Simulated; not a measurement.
# An extra electron or hole in a frame of Li+ TFSI- in sulfolane and ethyl methyl carbonate and propylene carbonate from 330 K (89 atoms), part 4 of 5

Does an extra electron or hole in a frame of Li+ TFSI- in sulfolane and ethyl methyl carbonate and propylene carbonate from 330 K (89 atoms) stay spread out, or do the atoms trap it?

Kohn-Sham DFT, r2SCAN+D4, PAW (set soft_2), plane waves.

The cell: 17 O, 4 S, 22 C, 38 H, 1 N, 6 F and 1 Li. The network of contacts between molecules at the start is that of the classical potential that made the cell. Sampling is at Γ alone, for a cell whose shortest periodic width is 10 Å. The liquid is relaxed first.

So far. Step 6 (An extra electron, atoms relaxed): The relaxation converged after 26 steps, 0.738 eV below its start, with a largest force component of 0.032 eV/Å. Step 6 (An extra electron, atoms relaxed): An extra electron, atoms relaxed: the energy stands 4.05 eV above that of the reference, with a moment of 1.00 μB.

## (7) An extra electron, levels at the relaxed geometry

A single point at the new geometry gives levels and spin density.

input.yaml

```yaml
crystal:
  lattice:
    - [10.11785, 0.0, 0.0]
    - [0.0, 10.11785, 0.0]
    - [0.0, 0.0, 10.11785]
  atoms:
    - { symbol: O, position: [0.35005, 0.1403, 0.9708] }
    - { symbol: S, position: [0.4189, 0.05479, 0.87899] }
    - { symbol: O, position: [0.49476, 0.94561, 0.93207] }
    - { symbol: C, position: [0.3055, 0.99605, 0.75394] }
    - { symbol: C, position: [0.37359, 0.02692, 0.62307] }
    - { symbol: C, position: [0.44037, 0.16186, 0.64142] }
    [... 77 atom lines left out ...]
    - { symbol: H, position: [0.52997, 0.48745, 0.8775] }
    - { symbol: H, position: [0.44356, 0.55956, 0.01042] }
    - { symbol: H, position: [0.66294, 0.3519, 0.03485] }
    - { symbol: H, position: [0.48504, 0.48334, 0.23945] }
    - { symbol: H, position: [0.54592, 0.31833, 0.23779] }
    - { symbol: Li, position: [0.90924, 0.65654, 0.39759] }
total_charge: -1
kpoints:
  mp_grid: { grid: [1, 1, 1] }
hamiltonian:
  xc: r2scan
  dispersion: d4
scf:
  occupations: { method: fermi_dirac, width: 0.01 }
  lower_state_search: "off"
output:
  forces: true
  stress: true
  populations: true
  dos:
    method: { smearing: { sigma: 0.08 } }
    de: 0.1
    projected: { site_lists: { C: [C], F: [F], H: [H], Li: [Li], "N": ["N"] } }
  eigenvalues: true
  write_density: true
  write_potential: true
  volumetric_format: npy
magnetization:
  spin_polarized: true
  initial_magnetization: 1
```

Started as:

```bash
$ dft run input.yaml --threads 4 --pin off --max-ram 8192MiB --backend cpu --events-out ev --progress --plain --runs-dir out
```

Numbers of over 12 decimals in the logs are rounded to 6 here.

Output:

```text
[...]
Crystal: 89 atoms, lattice volume = 1035.773 Å³
Basis set: ecut = 500 eV, 26193 PW (Γ), exchange–correlation on 300×300×300 points (64 copies of the dense FFT grid, shifted against one another)
Bands: 241, of which v1, the nominal top of the filled ones, is band 152 counted from 1 (151 counted from 0)
Symmetry: 1 space group operations
[...]
k-points: 1
[... 20 lines on functional and potentials left out ...]
Starting moments: Σ|m| = 1 μB on 89 of 89 sites
[...]
SCF iter   1: F=-24769.135029 eV  HF=-24932.004456 eV  |F-HF|=1.63e2  |Δ(HF+E_count)|=         —  Δρ=6.49e-2 (↑6.17e-2 ↓6.49e-2)  dr2=2.13e2  dr2_τ=4.13e0  dr2_m=1.76e-1  M=0.575 μB ∫|m|=0.642 μB  β_m=0.30  ethr=3.10e-3  ⟨swp⟩=6.0  Hψ=2293  notcnv=0  defer=46
[...]
SCF iter   2: F=-24851.267432 eV  HF=-24890.224215 eV  |F-HF|=3.90e1  |Δ(HF+E_count)|=    4.18e1  Δρ=3.61e-2 (↑3.52e-2 ↓3.61e-2)  dr2=6.18e1  dr2_τ=5.80e-1  dr2_m=5.19e-2  M=0.398 μB ∫|m|=0.462 μB  β_m=0.30  ethr=3.10e-3  ⟨swp⟩=3.0  Hψ=886  notcnv=0  defer=168  κ⁻¹=1.0e0(r=1)
[...]
SCF iter   6: F=-24871.838150 eV  HF=-24871.763923 eV  |F-HF|=7.42e-2  |Δ(HF+E_count)|=   4.67e-2  Δρ=2.79e-3 (↑2.31e-3 ↓2.79e-3)  dr2=4.33e-2  dr2_τ=1.59e-3  dr2_m=4.62e-2  M=1.000 μB ∫|m|=1.059 μB  β_m=1.20  ethr=8.66e-5  ⟨swp⟩=7.0  Hψ=830  notcnv=0  defer=168
[...]
SCF iter   8: F=-24871.874953 eV  HF=-24871.870119 eV  |F-HF|=4.83e-3  |Δ(HF+E_count)|=   5.74e-3  Δρ=5.72e-4 (↑5.72e-4 ↓5.59e-4)  dr2=6.51e-3  dr2_τ=1.74e-4  dr2_m=7.17e-5  M=1.000 μB ∫|m|=1.082 μB  β_m=1.20  ethr=6.84e-6  ⟨swp⟩=6.0  Hψ=663  notcnv=0  defer=164  κ⁻¹=1.6e-1(r=2)
[...]
SCF iter  14: F=-24871.874619 eV  HF=-24871.874619 eV  |F-HF|=7.31e-8  |Δ(HF+E_count)|=   7.58e-7  Δρ=1.89e-6 (↑1.81e-6 ↓1.89e-6)  dr2=6.25e-8  dr2_τ=2.05e-9  dr2_m=1.46e-9  M=1.000 μB ∫|m|=1.080 μB  β_m=1.20  ethr=3.30e-11  ⟨swp⟩=28.5  Hψ=6100  notcnv=0  κ⁻¹=1.2e-6(r=8)
SCF iter  15: F=-24871.874619 eV  HF=-24871.874619 eV  |F-HF|=1.66e-8  |Δ(HF+E_count)|=   7.32e-8  Δρ=7.77e-7 (↑7.62e-7 ↓7.77e-7)  dr2=9.73e-9  dr2_τ=3.38e-10  dr2_m=2.76e-10  M=1.000 μB ∫|m|=1.080 μB  ethr=2.06e-11  ⟨swp⟩=7.5  Hψ=2699  notcnv=0
SCF 1 converged in 15 iterations: F = -24871.874619 eV  dr2 = 9.73e-9
[...]
SCF converged after 15 iterations
Magnetization: 1.0000 μB (152.0000 up, 151.0000 down)
Absolute magnetization: 1.0812 μB (∫|ρ↑−ρ↓|, with the PAW one-centre terms)
[...]
Per-site moments (μB) at R_I (Å): [(1.1909971968356395e-5, 0.597299), (1.1840928362364983e-5, 0.597299), (2.070335438061831e-5, 0.597461), (8.789541016382647e-6, 0.448622), (5.09875990326224e-6, 0.449127), [...]
Free energy (F): -24871.874619 eV
[...]
Internal energy: -24871.874619 eV  (E = F + TS)
E sigma→0 (E₀):  -24871.874619 eV
Fermi energy:    3.997081 eV
[...]
Σ components = -24871.874619   (vs F -24871.874619, Δ=0.00e0)
--- Forces (eV/Å), atoms counted from 1 ---
  atom   1  O      0.00945996    -0.01232996    -0.01099703
  atom   2  S     -0.00822514    -0.00036865     0.00612168
  atom   3  O     -0.00850784     0.01127317    -0.00161447
  atom   4  C      0.00557656     0.00575907     0.00262951
[...]
atom  89  Li    -0.00387898    -0.00018979    -0.00560705
  max |Σ_I F_I| component: 1.62e-4 eV/Å
--- Stress (GPa, compression-positive) ---
       -0.486188       0.061046       0.144921
        0.061047      -0.852026      -0.029137
        0.144921      -0.029138      -0.537455
  P = ⅓ Tr σ = -0.6252 GPa (-6.252 kbar)
--- Band table (eV) ---
[...]
--- Löwdin populations: 89 sites ---
  site symbol       q [e]    m [muB]
     0      O      6.7773     0.0000
     1      S      3.8781     0.0001
     2      O      6.7783     0.0001
[...]
88     Li      2.2588     0.0125
  spilling = 0.015778 (of n_electrons = 303.000000)
```

Elapsed: 2.2 min, on 4 threads of Arm Neoverse V1, shared host; peak memory 3.4 GiB; 8.7 min of CPU time.

An extra electron, levels at the relaxed geometry: the energy stands 4.05 eV above that of the reference, with a moment of 1.00 μB.

A closer look about C80, which holds the most spin: 12 atoms, nearest first, numbered in the order of the input, with positions taken from that point.

```tsv
atom	x	y	z	distance (Å)	Löwdin charge (e)	moment (μB)
C80	0.00	0.00	0.00	0.00	0.46	0.19
O81	0.59	1.03	0.44	1.27	-0.64	0.09
O82	-0.76	0.17	-1.19	1.42	-0.37	0.05
O79	-0.89	-0.70	0.92	1.46	-0.40	0.07
C77	-1.65	-0.93	-1.26	2.27	0.12	0.00
C78	-2.04	-1.12	0.20	2.33	-0.07	0.00
H86	-1.10	-1.82	-1.61	2.66	0.14	0.00
H54	2.38	-0.45	-1.14	2.68	0.20	0.00
Li89	1.40	1.26	2.06	2.79	0.74	0.00
H25	1.07	1.95	-1.92	2.94	0.22	0.00
H87	-2.90	-0.49	0.46	2.97	0.18	0.00
H88	-2.28	-2.16	0.44	3.17	0.17	0.00
```

The distance from C80 to O79 changes most, from 1.34 Å in the neutral cell to 1.46 Å.

The levels nearest the highest filled one (over half full), pooled over k-points and spins:

```tsv
level less the highest filled one (eV)	occupation
-3.58	1
-3.48	1
-3.29	1
0	1
1.72	0
1.81	0
2.10	0
2.10	0
```

Spin density in the ac plane at fractional y = 0.468, with atoms of C and H and N and S and O within 0.2 Å of it.

Ten even steps from '0' (0.00 e/Å³) to '9' (0.46 e/Å³), each cell a mean:
```
0000000000000000000000000000
0000000000000000000000000000
0000000000000000000000000000
0000000000000000000000000000
0000000000000000000000000000
0000000000000000000000000000
0000000000000000000000000000
0000000000000000000000000000
0000000000000000000000000000
0000000000000000000000000000
0000000000000000000000000000
0000000000000000000000000000
0000000000000000000000000000
0000000000000000000000000000
0000000000000000000000000000
0000000000000000000000000000
0000000000000000001110000000
0000000000000000000320110000
0000000000000000000002641000
0000000000000000000005962000
0000000000000000000002431000
0000000000000000000000010000
0000000000000000000000000000
0000000000000000000000000000
```
Columns run along a (10.1 Å), rows up along c (10.1 Å). Atoms in or near the plane, at fractional coordinates: C at (0.09, 0.02), H at (0.01, 0.08), N at (0.24, 0.56), S at (0.16, 0.42), C at (0.50, 0.98), O at (0.68, 0.29), H at (0.53, 0.88), H at (0.49, 0.24).

## (8) Neutral at the geometry of the electron

The neutral cell at the new geometry gives the energy of that geometry without the charge.

input.yaml

```yaml
crystal:
  lattice:
    - [10.11785, 0.0, 0.0]
    - [0.0, 10.11785, 0.0]
    - [0.0, 0.0, 10.11785]
  atoms:
    [... the 89 atom lines of step 7 ...]
kpoints:
  mp_grid: { grid: [1, 1, 1] }
hamiltonian:
  xc: r2scan
  dispersion: d4
scf:
  occupations: { method: fermi_dirac, width: 0.05 }
output:
  forces: true
  stress: true
  populations: true
  dos:
    method: { smearing: { sigma: 0.08 } }
    de: 0.1
    projected: { site_lists: { C: [C], F: [F], H: [H], Li: [Li], "N": ["N"] } }
  eigenvalues: true
```

Output:

```text
[...]
Crystal: 89 atoms, lattice volume = 1035.773 Å³
Basis set: ecut = 500 eV, 26193 PW (Γ), exchange–correlation on 300×300×300 points (64 copies of the dense FFT grid, shifted against one another)
Bands: 240, of which v1, the nominal top of the filled ones, is band 151 counted from 1 (150 counted from 0)
Symmetry: 1 space group operations
[...]
k-points: 1
[...]
SCF iter   1: F=—  HF=-24874.727159 eV  |F-HF|=—  |Δ(HF+E_count)|=         —  Δρ=1.07e-2  dr2=1.41e0  dr2_τ=7.40e0  ethr=1.77e-3  ⟨swp⟩=6.0  Hψ=1165  notcnv=0  defer=38
[...]
SCF iter  10: F=—  HF=-24873.960454 eV  |F-HF|=—  |Δ(HF+E_count)|=   1.07e-6  Δρ=4.48e-6  dr2=2.17e-7  dr2_τ=2.50e-8  ethr=5.02e-10  ⟨swp⟩=3.0  Hψ=306  notcnv=0  defer=79
SCF iter  11: F=-24873.960455 eV  HF=-24873.960454 eV  |F-HF|=9.44e-8  |Δ(HF+E_count)|=   4.31e-7  Δρ=1.38e-6  dr2=2.85e-8  dr2_τ=2.25e-9  ethr=3.31e-11  ⟨swp⟩=16.0  Hψ=1526  notcnv=0
SCF 1 converged in 11 iterations: F = -24873.960455 eV  dr2 = 2.85e-8
[...]
SCF converged after 11 iterations
Free energy (F): -24873.960455 eV
[...]
Internal energy: -24873.960455 eV  (E = F + TS)
E sigma→0 (E₀):  -24873.960455 eV
Fermi energy:    -0.042070 eV
[...]
Σ components = -24873.960455   (vs F -24873.960455, Δ=0.00e0)
--- Forces (eV/Å), atoms counted from 1 ---
  atom   1  O      0.02591870     0.11056827     0.08130271
  atom   2  S     -0.06975273    -0.09071582    -0.12632188
  atom   3  O      0.04901874    -0.02135484     0.05977692
  atom   4  C      0.01447393     0.01885408     0.01424251
[...]
atom  89  Li     0.47789598     0.23212399     0.81701266
  max |Σ_I F_I| component: 1.33e-4 eV/Å
--- Stress (GPa, compression-positive) ---
       -0.778840       0.016390       0.183113
        0.016391      -1.120885       0.033027
        0.183110       0.033028      -0.710990
  P = ⅓ Tr σ = -0.8702 GPa (-8.702 kbar)
--- Band table (eV) ---
[...]
--- Löwdin populations: 89 sites ---
  site symbol       q [e]
     0      O      6.7816
     1      S      3.8745
     2      O      6.7815
[...]
88     Li      2.2413
  spilling = 0.015639 (of n_electrons = 302.000000)
```

Wall time 37 s (4 threads); peak memory 2.6 GiB; 2.4 min of CPU time.

Neutral at the geometry of the electron: the energy stands 1.97 eV above that of the reference.

## (9) An extra hole, atoms held

The electron count changes by one with the atoms held: a vertical process, on a uniform background, with spin and a narrow Fermi–Dirac smearing. Its energy against the neutral cell hangs on the program's zero of potential.

Changes to input.yaml since step 8:

```diff
@@ -6,3 +6,4 @@
   atoms:
-    [... the 89 atom lines of step 7 ...]
+    [... the 89 atom lines of step 4 ...]
+total_charge: 1
 kpoints:
@@ -13,3 +14,4 @@
 scf:
-  occupations: { method: fermi_dirac, width: 0.05 }
+  occupations: { method: fermi_dirac, width: 0.01 }
+  lower_state_search: "off"
 output:
@@ -23 +25,7 @@
   eigenvalues: true
+  write_density: true
+  write_potential: true
+  volumetric_format: npy
+magnetization:
+  spin_polarized: true
+  initial_magnetization: 1
```

Output:

```text
[...]
Crystal: 89 atoms, lattice volume = 1035.773 Å³
Basis set: ecut = 500 eV, 26193 PW (Γ), exchange–correlation on 300×300×300 points (64 copies of the dense FFT grid, shifted against one another)
Bands: 240, of which v1, the nominal top of the filled ones, is band 151 counted from 1 (150 counted from 0)
Symmetry: 1 space group operations
[...]
k-points: 1
[...]
Starting moments: Σ|m| = 1 μB on 89 of 89 sites
[...]
SCF iter   1: F=-24785.673923 eV  HF=-24938.638969 eV  |F-HF|=1.53e2  |Δ(HF+E_count)|=         —  Δρ=6.47e-2 (↑6.18e-2 ↓6.47e-2)  dr2=2.05e2  dr2_τ=4.20e0  dr2_m=1.94e-1  M=0.533 μB ∫|m|=0.604 μB  β_m=0.30  ethr=3.10e-3  ⟨swp⟩=6.0  Hψ=2250  notcnv=0  defer=50
[...]
SCF iter   2: F=-24850.540773 eV  HF=-24894.194772 eV  |F-HF|=4.37e1  |Δ(HF+E_count)|=    4.44e1  Δρ=3.70e-2 (↑3.59e-2 ↓3.70e-2)  dr2=6.73e1  dr2_τ=5.98e-1  dr2_m=4.38e-2  M=0.377 μB ∫|m|=0.449 μB  β_m=0.30  ethr=3.10e-3  ⟨swp⟩=3.0  Hψ=896  notcnv=0  defer=160  κ⁻¹=1.0e0(r=1)
[...]
SCF iter   6: F=-24872.058282 eV  HF=-24874.728582 eV  |F-HF|=2.67e0  |Δ(HF+E_count)|=   5.38e-1  Δρ=9.81e-3 (↑8.61e-3 ↓9.81e-3)  dr2=3.91e0  dr2_τ=4.61e-2  dr2_m=1.09e-2  M=0.119 μB ∫|m|=0.209 μB  β_m=0.40  ethr=1.96e-3  ⟨swp⟩=4.5  Hψ=943  notcnv=0  defer=170
[...]
SCF iter   8: F=-24871.891383 eV  HF=-24874.652259 eV  |F-HF|=2.76e0  |Δ(HF+E_count)|=   2.94e-1  Δρ=9.30e-3 (↑5.24e-3 ↓9.30e-3)  dr2=3.41e0  dr2_τ=3.93e-2  dr2_m=8.68e-2  M=0.432 μB ∫|m|=0.573 μB  β_m=1.20  ethr=1.30e-3  ⟨swp⟩=5.0  Hψ=1043  notcnv=0  defer=167  κ⁻¹=2.8e-1(r=2)
[...]
SCF iter  35: F=-24874.280647 eV  HF=-24874.280647 eV  |F-HF|=3.15e-9  |Δ(HF+E_count)|=   1.11e-9  Δρ=4.11e-7 (↑6.33e-8 ↓4.11e-7)  dr2=4.27e-9  dr2_τ=5.20e-11  dr2_m=3.76e-10  M=1.000 μB ∫|m|=1.176 μB  β_m=1.20  ethr=1.00e-12  ⟨swp⟩=5.5  Hψ=2023  notcnv=0  κ⁻¹=7.2e-8(r=8)
SCF iter  36: F=-24874.280647 eV  HF=-24874.280647 eV  |F-HF|=4.11e-10  |Δ(HF+E_count)|=  1.35e-10  Δρ=1.81e-7 (↑5.09e-8 ↓1.81e-7)  dr2=7.98e-10  dr2_τ=1.04e-11  dr2_m=7.06e-11  M=1.000 μB ∫|m|=1.176 μB  ethr=1.00e-12  ⟨swp⟩=5.0  Hψ=1824  notcnv=0
SCF 1 converged in 36 iterations: F = -24874.280647 eV  dr2 = 7.98e-10
[...]
SCF converged after 36 iterations
Magnetization: 1.0000 μB (151.0000 up, 150.0000 down)
Absolute magnetization: 1.1776 μB (∫|ρ↑−ρ↓|, with the PAW one-centre terms)
[...]
Per-site moments (μB) at R_I (Å): [(0.049266, 0.598729), (-0.000438617, 0.598051), (0.048186, 0.598051), (0.012255, 0.449008), (0.00135636, 0.449419), [...]
Free energy (F): -24874.280647 eV
[...]
Internal energy: -24874.263312 eV  (E = F + TS)
E sigma→0 (E₀):  -24874.271980 eV
Entropy (-TS):   -0.017335 eV (-0.195 meV/atom)
Fermi energy:    -1.735914 eV
[...]
Σ components = -24874.280647   (vs F -24874.280647, Δ=0.00e0)
--- Forces (eV/Å), atoms counted from 1 ---
  atom   1  O     -0.04874730    -0.00381744    -0.20766608
  atom   2  S      0.11631495     0.01145368     0.50782083
  atom   3  O     -0.04579183    -0.03048351    -0.18886857
  atom   4  C     -0.38066235    -0.17200243    -0.18497485
[...]
atom  89  Li    -0.08701381     0.06621655    -0.13722407
  max |Σ_I F_I| component: 1.14e-4 eV/Å
--- Stress (GPa, compression-positive) ---
       -0.061411       0.049391       0.042651
        0.049387      -0.190199       0.005861
        0.042652       0.005859      -0.209270
  P = ⅓ Tr σ = -0.1536 GPa (-1.536 kbar)
--- Band table (eV) ---
[...]
--- Löwdin populations: 89 sites ---
  site symbol       q [e]    m [muB]
     0      O      6.7226     0.0781
     1      S      3.8783    -0.0169
     2      O      6.7185     0.0765
[...]
88     Li      2.2407    -0.0004
  spilling = 0.015752 (of n_electrons = 301.000000)
```

Elapsed: 4.4 min, on 4 threads; peak memory 3.3 GiB; 17 min of CPU time.

An extra hole, atoms held: the energy stands 1.65 eV above that of the reference, with a moment of 1.00 μB.

The levels nearest the highest filled one (over half full), pooled over k-points and spins:

```tsv
level less the highest filled one (eV)	occupation
-0.161	1
-0.054	0.998
-0.0117	0.867
0	0.67
0.0084	0.466
6.68	0
6.69	0
6.97	0
```

Spin density in the ab plane at fractional z = 0.389, with atoms of H and S and O and C and F and Li within 0.2 Å of it.

Ten even steps from '_' (-0.81 × 1e-2 e/Å³) to '@' (4.13 × 1e-2 e/Å³), each cell a mean:
```
..............................................::::::....
........................................................
........................................................
::....................................................::
::....................................................::
........................................................
........................................................
........................................................
........................................................
........................................................
..::............::......................................
==##::........::--::....................................
##@@::......__..::::..................................::
::::........____........................................
........................................................
........................................................
........................................................
........................................................
........................................................
........................................................
........................................................
........................................................
........................................................
..............................................::--::....
```
Columns run along a (10.1 Å), rows up along b (10.1 Å). Atoms in or near the plane, at fractional coordinates: H at (0.86, 0.00), S at (0.17, 0.44), O at (0.03, 0.48), C at (0.17, 0.26), F at (0.29, 0.22), Li at (0.93, 0.65).

## (10) An extra hole, atoms relaxed

The atoms now respond to the charge; the energy gained comes from screening by the atoms, from trapping if the charge localises, and from any strain left in the reference.

Input and log are left out; they have the form of those shown for this kind of step.

It took 41 min on 4 threads of Arm Neoverse V1, shared host; peak memory 3.3 GiB; 2.7 h of CPU time.

The relaxation converged after 18 steps, 0.140 eV below its start, with a largest force component of 0.046 eV/Å.

An extra hole, atoms relaxed: the energy stands 1.51 eV above that of the reference, with a moment of 1.00 μB.

(Continued in part 5 of 5.)

[Logs are printed without paths, hosts, clocks, repeated set-up lines and the standing remarks that a program may print on its own settings, such as how far it seeks lower states.]

[Hosts, paths, dates, database ids (printed as entryN), source tags and the programs' standing remarks are cut or masked in the printed files.]
